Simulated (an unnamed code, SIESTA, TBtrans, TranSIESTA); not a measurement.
# Green-function transport: 2 layers of CaO(001) between Li(100) leads (relaxed at zero bias, lead layers held), part 3 of 5

A study of how the conductance of 2 layers of CaO(001) between Li(100) leads (relaxed at zero bias, lead layers held) changes with the level of theory. The current runs along the third cell vector; the first and last atoms are layers of the leads.

SIESTA 5.4.2, the unnamed code, TranSIESTA 5.4.2 and TBtrans 5.4.2; PBE, numerical atomic orbitals (DZP), PseudoDojo norm-conserving files converted to PSML; other levels are named step by step (the session's first sound run).

So far, transmission at the Fermi level: step 3 (the same cell by plane waves) 0.0755.

**5. The junction at zero bias, case PBE, DZP**

This step: PBE, numerical atomic orbitals (DZP), PseudoDojo norm-conserving files converted to PSML; open system by non-equilibrium Green functions (TranSIESTA 5.4.2).

System of this step: 2 layers of CaO(001) between Li(100) leads as built, then relaxed. The cell holds 16 atoms: 12 Li, 2 O and 2 Ca. Its edges and angles: a = 3.440 Å, b = 3.440 Å, c = 25.340 Å, α = 90.0°, β = 90.0°, γ = 90.0°. Regions: left electrode layer, 4 atoms (4 Li); scattering region, 8 atoms (4 Li, 2 O and 2 Ca); right electrode layer, 4 atoms (4 Li). The structure's axis is c.

The scattering region is made self-consistent with the leads attached; the density comes from a contour in the complex plane, and the charge is free to flow in or out.

File DEV.fdf:

```
SystemLabel DEV
NumberOfAtoms 16
NumberOfSpecies 3
%block ChemicalSpeciesLabel
  1 3 Li
  2 8 O
  3 20 Ca
%endblock ChemicalSpeciesLabel
LatticeConstant 1.0 Ang
%block LatticeVectors
  3.440000 0.000000 0.000000
  0.000000 3.440000 0.000000
  0.000000 0.000000 25.340000
%endblock LatticeVectors
AtomicCoordinatesFormat Ang
%block AtomicCoordinatesAndAtomicSpecies
  0.000000 0.000000 0.860000 1
  1.720000 1.720000 2.580000 1
  0.000000 0.000000 4.300000 1
  1.720000 1.720000 6.020000 1
  -0.000000 0.000000 7.689416 1
  1.720000 1.720000 9.483070 1
  1.720000 1.720000 11.445445 2
  0.000000 0.000000 11.416645 3
  -0.000000 0.000000 13.894557 2
  1.720000 1.720000 13.923353 3
  -0.000000 0.000000 15.856931 1
  1.720000 1.720000 17.650584 1
  0.000000 0.000000 19.320000 1
  1.720000 1.720000 21.040000 1
  0.000000 0.000000 22.760000 1
  1.720000 1.720000 24.480000 1
%endblock AtomicCoordinatesAndAtomicSpecies
XC.Functional GGA
XC.Authors PBE
PAO.BasisSize DZP
PAO.EnergyShift 0.01 Ry
PAO.SplitNorm 0.15
Mesh.Cutoff 300 Ry
ElectronicTemperature 300 K
Spin non-polarized
MaxSCFIterations 200
SCF.MustConverge true
SCF.DM.Tolerance 0.002
SCF.H.Tolerance 0.03 eV
TS.SCF.DM.Tolerance 0.0001
TS.SCF.H.Tolerance 2.205e-04 Ry
SCF.Mixer.Method Pulay
SCF.Mixer.Weight 0.05
SCF.Mixer.History 10
WriteMullikenPop 1
PAO.Polarization.NonPerturbative true
%block kgrid.MonkhorstPack
  8 0 0 0.0
  0 8 0 0.0
  0 0 2 0.0
%endblock kgrid.MonkhorstPack
%block TS.Elecs
  Left
  Right
%endblock TS.Elecs
%block TS.Elec.Left
  HS ELEC.TSHS
  DM-init bulk
  chemical-potential Left
  semi-inf-direction -A3
  electrode-position 1
  bulk true
  Eta 0.0001 eV
  Out-of-core true
  tbt.Out-of-core false
%endblock TS.Elec.Left
%block TS.Elec.Right
  HS ELEC.TSHS
  DM-init bulk
  chemical-potential Right
  semi-inf-direction +A3
  electrode-position end -1
  bulk true
  Eta 0.0001 eV
  Out-of-core true
  tbt.Out-of-core false
%endblock TS.Elec.Right
%block TS.ChemPots
  Left
  Right
%endblock TS.ChemPots
%block TS.ChemPot.Left
  mu V/2
  contour.eq
    begin
      C-Left
      T-Left
    end
%endblock TS.ChemPot.Left
%block TS.Contour.C-Left
  part circle
  from -70.0 eV + V/2 to -10 kT + V/2
  points 40
  method g-legendre
%endblock TS.Contour.C-Left
%block TS.Contour.T-Left
  part tail
  from prev to inf
  points 10
  method g-fermi
%endblock TS.Contour.T-Left
%block TS.ChemPot.Right
  mu -V/2
  contour.eq
    begin
      C-Right
      T-Right
    end
%endblock TS.ChemPot.Right
%block TS.Contour.C-Right
  part circle
  from -70.0 eV - V/2 to -10 kT - V/2
  points 40
  method g-legendre
%endblock TS.Contour.C-Right
%block TS.Contour.T-Right
  part tail
  from prev to inf
  points 10
  method g-fermi
%endblock TS.Contour.T-Right
TS.Elecs.Neglect.Principal true
TS.Contours.Eq.Pole 2.5 eV
%block TS.Contours.nEq
  neq
%endblock TS.Contours.nEq
%block TS.Contour.nEq.neq
  part line
  from -|V|/2 - 5 kT to |V|/2 + 5 kT
  delta 0.02 eV
  method mid-rule
%endblock TS.Contour.nEq.neq
Diag.ParallelOverK true
SaveElectrostaticPotential true
DM.UseSaveDM true
SolutionMethod transiesta
TS.Voltage 0 eV
TS.SCF.dQ.Converge false
TS.Contours.nEq.Eta 0.005 eV
```

Started as:

```bash
> OMP_NUM_THREADS=1 mpirun -n 4 siesta DEV.fdf > dzp.scf0.out
```

The program printed:

```text
[set-up: chosen lines alone; mixer, timer, moment and ruler lines and repeats of a warning are left out throughout]
                           *  WELCOME TO SIESTA  *
reinit: Reading from file DEV.fdf
reinit: System Label: DEV
Semicore shell(s) with  2 electrons included in the valence for Li
Semicore shell(s) with  8 electrons included in the valence for Ca
# WARNING: This information might be incomplete!
siesta: System type = bulk
initatomlists: Number of atoms, orbitals, and projectors:     16   116   158
redata: Spin configuration                          = none
redata: Mesh Cutoff                                 =   300.0000 Ry
redata: Max. number of SCF Iter                     =      200
Total number of electrons:    68.000000
siesta: k-grid: Number of k-points = 77
Electrode: Left has very few k-points in the semi-infinite direction, at least 20 is recommended.
ts: Voltage                                         =    0.0000 Volts
ts: Electronic temperature                          =  300.000000 K
ts: Solution method                                 =    BTD
ts:           >> Electrodes <<
ts: >> Left
ts:   Semi-infinite direction for electrode         = negative wrt. E3
ts:   Chemical shift                                =    0.000000 eV
ts:   Electronic temperature                        =  300.000000 K
ts:   Bulk H, S in electrode region                 =    T
ts: >> Right
ts:   Semi-infinite direction for electrode         = positive wrt. E3
ts:   Chemical shift                                =    0.000000 eV
ts:   Electronic temperature                        =  300.000000 K
ts:   Bulk H, S in electrode region                 =    T
ts:            >> Residual contour <<
ts:    Number of poles                              =   16
ts:          >> Equilibrium contour <<
 Left principal cell is extending out with 64 elements:
    Atom 4 connects with atom 1
    Orbital 23 connects with orbital 5
    Hamiltonian value: |H(23,2357)|@R=2 =  0.223E-02 eV
    Overlap          :  S(23,2357)|@R=2 = -0.655E-05
 Right principal cell is extending out with 64 elements:
    Atom 1 connects with atom 4
    Orbital 5 connects with orbital 23
    Hamiltonian value: |H(5,3551)|@R=-2 =  0.223E-02 eV
    Overlap          :  S(5,3551)|@R=-2 = -0.655E-05
Attempting to read DM, EDM from TSDE file... Failed...
Attempting to read DM from file... Failed...
transiesta: Initialization run using siesta
InitMesh: MESH = 36 x 36 x 270 = 349920
InitMesh: Mesh cutoff (required, used) =   300.000   302.684 Ry
[...]
iscf     Eharris(eV)        E_KS(eV)     FreeEng(eV)     dDmax    Ef(eV) dHmax(eV)
   scf:    1    -5303.016131    -5352.441669    -5352.446611  1.528631 -5.953192 18.616675
   scf:    2    -5349.161240    -5353.574093    -5353.584468  0.068561 -6.240294 22.907684
   scf:    3    -5356.381988    -5355.604965    -5355.611682  0.014462 -6.067483  8.963897
   scf:    4    -5360.502933    -5358.549705    -5358.555705  0.165085 -5.998078  4.285218
   scf:    5    -5359.342281    -5359.091969    -5359.098473  0.083871 -6.059592  3.167206
   scf:    6    -5358.890232    -5359.070101    -5359.077633  0.061640 -6.081940  2.256912
   scf:    7    -5359.155054    -5359.116027    -5359.123410  0.008277 -6.083911  1.687141
   scf:    8    -5359.201662    -5359.171314    -5359.178305  0.019113 -6.085734  0.597672
   scf:    9    -5359.070567    -5359.136203    -5359.143157  0.026131 -6.090416  1.228649
   scf:   10    -5359.067405    -5359.103932    -5359.110835  0.005564 -6.096561  1.901873
   scf:   11    -5359.195684    -5359.185398    -5359.192025  0.037261 -6.086838  0.310295
   scf:   12    -5359.183747    -5359.184624    -5359.191206  0.000666 -6.085061  0.420745
   scf:   13    -5359.183924    -5359.185818    -5359.192582  0.005807 -6.094818  0.269208
   scf:   14    -5359.186174    -5359.186523    -5359.193334  0.002387 -6.092504  0.093228
   scf:   15    -5359.186628    -5359.186598    -5359.193392  0.000471 -6.092432  0.007456
SCF Convergence by DM+H criterion
max |DM_out - DM_in|         :     0.0004705646
max |H_out - H_in|      (eV) :     0.0074564993
SCF cycle converged after 15 iterations
[...]
*  WELCOME TO TRANSIESTA  *
[...]
transiesta: Initializing bulk DM in electrodes.
[...]
transiesta: Charge distribution, target =     68.00000
Total charge                  [Q]  :     68.04191
Device                        [D]  :     43.46514
Left                          [E1] :    11.30673
Left                 / device [C1] :     0.63502
Right                         [E2] :    11.30673
Right                / device [C2] :     0.63502
Other                         [O]  :      0.69327
Excess charge                [dQ]  :  4.19082E-02
ts-q:         D        E1        C1        E2        C2         dQ
ts-q:    43.926    11.307     0.670    11.307     0.670  0.574E+00
[...]
iscf     Eharris(eV)        E_KS(eV)     FreeEng(eV)     dDmax    Ef(eV) dHmax(eV)
ts-scf:    1    -5488.466350    -5485.236504    -5485.236504  0.085824 -6.092432  4.542052
ts-q:   105.144    11.307   -64.132    11.307   -63.357 -0.670E+02
ts-scf:    2    52722.407526     5392.751140     5392.751140 25.723848 -6.092432723.923943
ts-q:    43.782    11.307     0.630    11.307     0.628  0.347E+00
ts-scf:    3    -6127.443951    -5482.219516    -5482.219516 25.743905 -6.092432  4.110641
ts-q:    43.855    11.307     0.642    11.307     0.646  0.449E+00
ts-scf:    4    -5484.439954    -5483.469079    -5483.469079  0.025392 -6.092432  4.682366
[... further lines left out ...]
ts-q:    43.456    11.307     0.613    11.307     0.612 -0.121E-01
ts-scf:   20    -5478.626364    -5479.558697    -5479.558697  0.018662 -6.092432  0.186745
ts-q:    43.463    11.307     0.613    11.307     0.615 -0.199E-02
ts-scf:   21    -5479.798805    -5479.677654    -5479.677654  0.002974 -6.092432  0.111265
ts-q:    43.441    11.307     0.610    11.307     0.610 -0.323E-01
ts-scf:   22    -5479.066859    -5479.380013    -5479.380013  0.006830 -6.092432  0.343267
ts-q:    43.468    11.307     0.615    11.307     0.615  0.560E-02
ts-scf:   23    -5480.139981    -5479.756634    -5479.756634  0.007757 -6.092432  0.067773
ts-q:    43.466    11.307     0.615    11.307     0.615  0.267E-02
ts-scf:   24    -5479.689286    -5479.723374    -5479.723374  0.000837 -6.092432  0.028670
ts-q:    43.470    11.307     0.615    11.307     0.615  0.705E-02
ts-scf:   25    -5479.796456    -5479.759404    -5479.759404  0.001169 -6.092432  0.061811
ts-q:    43.465    11.307     0.614    11.307     0.614  0.866E-03
ts-scf:   26    -5479.641158    -5479.701170    -5479.701170  0.001268 -6.092432  0.006142
ts-q:    43.464    11.307     0.614    11.307     0.614 -0.791E-03
ts-scf:   27    -5479.665216    -5479.683431    -5479.683431  0.000311 -6.092432  0.020122
ts-q:    43.466    11.307     0.614    11.307     0.614  0.125E-02
ts-scf:   28    -5479.721492    -5479.702186    -5479.702186  0.000418 -6.092432  0.001501
ts-q:    43.465    11.307     0.614    11.307     0.614  0.586E-03
ts-scf:   29    -5479.690517    -5479.696445    -5479.696445  0.000150 -6.092432  0.007198
ts-q:    43.466    11.307     0.614    11.307     0.614  0.116E-02
ts-scf:   30    -5479.707189    -5479.701739    -5479.701739  0.000127 -6.092432  0.000342
ts-q:    43.466    11.307     0.614    11.307     0.614  0.122E-02
ts-scf:   31    -5479.703911    -5479.702817    -5479.702817  0.000014 -6.092432  0.000602
SCF Convergence by DM+H criterion
max |DM_out - DM_in|         :     0.0000144350
max |H_out - H_in|      (eV) :     0.0006016922
     Q(TS) - Q(dev)          :     0.0012221561
SCF cycle converged after 31 iterations
[...]
siesta: E_KS(eV) =            -5358.7550
[...]
Max    0.138483    constrained
[...]
Max    0.138483    constrained
[...]
transiesta: Charge distribution, target =     68.00000
Total charge                  [Q]  :     68.00122
Device                        [D]  :     43.46555
Left                          [E1] :    11.30673
Left                 / device [C1] :     0.61447
Right                         [E2] :    11.30673
Right                / device [C2] :     0.61447
Other                         [O]  :      0.69327
Excess charge                [dQ]  :  1.22216E-03
[...]
siesta: Final energy (eV):
siesta:  Band Struct. =   -2124.743768
siesta:       Kinetic =    3027.868401
siesta:       Hartree =    7211.787073
siesta:         Edftu =       0.000000
siesta:       Eso     =       0.000000
siesta:    Ext. field =       0.000000
siesta:         Exch. =   -1104.338443
siesta:         Corr. =     -70.975776
siesta:     Bulk bias =       0.000000
siesta:   Exch.-corr. =   -1175.314220
siesta:  Ion-electron =  -18238.772387
siesta:       Ion-ion =    3815.676114
siesta:       Ekinion =       0.000000
siesta: D3 dispersion =       0.000000
siesta:         Total =   -5358.755019
ts:         E-dN  =       0.000000
ts:     Band Stru =   -1225.411061
ts:       Kinetic =    1892.413572
ts:      Ion-elec =  -17224.265355
ts:         Total =   -5479.702817
siesta:         Fermi =      -6.092432
siesta: Atomic forces (eV/Ang):
siesta:      1    0.000000   -0.000000   -0.023081
siesta:      2   -0.000000   -0.000000    0.014980
siesta:      3   -0.000000   -0.000000    0.024772
siesta:      4    0.000000    0.000000    0.086205
siesta:      5   -0.000000    0.000000   -0.138483
siesta:      6   -0.000000    0.000000   -0.001479
siesta:      7    0.000000   -0.000000   -0.023472
siesta:      8    0.000000    0.000000   -0.028159
siesta:      9    0.000000   -0.000000    0.023411
siesta:     10    0.000000    0.000000    0.028211
siesta:     11   -0.000000    0.000000    0.001459
siesta:     12   -0.000000    0.000000    0.138473
siesta:     13    0.000000    0.000000   -0.086201
siesta:     14   -0.000000   -0.000000   -0.024768
siesta:     15   -0.000000    0.000000   -0.014970
siesta:     16    0.000000   -0.000000    0.023098
siesta: ----------------------------------------
siesta:    Tot   -0.000000   -0.000000   -0.000002
[...]
WARNING: BASIS_ENTHALPY and BASIS_HARRIS_ENTHALPY files are deprecated. They will be removed in future releases.
[...]
Mulliken Atomic Populations:
Atom #   charge [q] valence [e]  Species
     1     0.000372    2.999628  Li
     2    -0.003200    3.003200  Li
     3    -0.002045    3.002045  Li
     4     0.044274    2.955726  Li
     5    -0.052243    3.052243  Li
     6    -0.026550    3.026550  Li
     7    -0.949682    6.949682  O
     8     0.988464    9.011536  Ca
     9    -0.949681    6.949681  O
    10     0.988463    9.011537  Ca
    11    -0.026549    3.026549  Li
    12    -0.052244    3.052244  Li
    13     0.044274    2.955726  Li
    14    -0.002046    3.002046  Li
    15    -0.003200    3.003200  Li
    16     0.000372    2.999628  Li
--------------------
 Total    -0.001222
[...]
Job completed
Job completed
```

This step gave:

- orbitals: 116
- excess charge of the open region: 0.00122 e

The open region is not held to a fixed charge; it ends 0.0012 electron over neutrality, which is small.

[end of part 3 of 5]

[Logs are printed without paths, hosts, clocks, repeated set-up lines and the standing remarks that a program may print on its own settings, such as how far it seeks lower states.]

[Hosts, paths, dates, database ids (printed as entryN), source tags and the programs' standing remarks are cut or masked in the printed files.]

[The hand estimate by Mott's formula is printed only where it lies within 25 % of the full integral.]
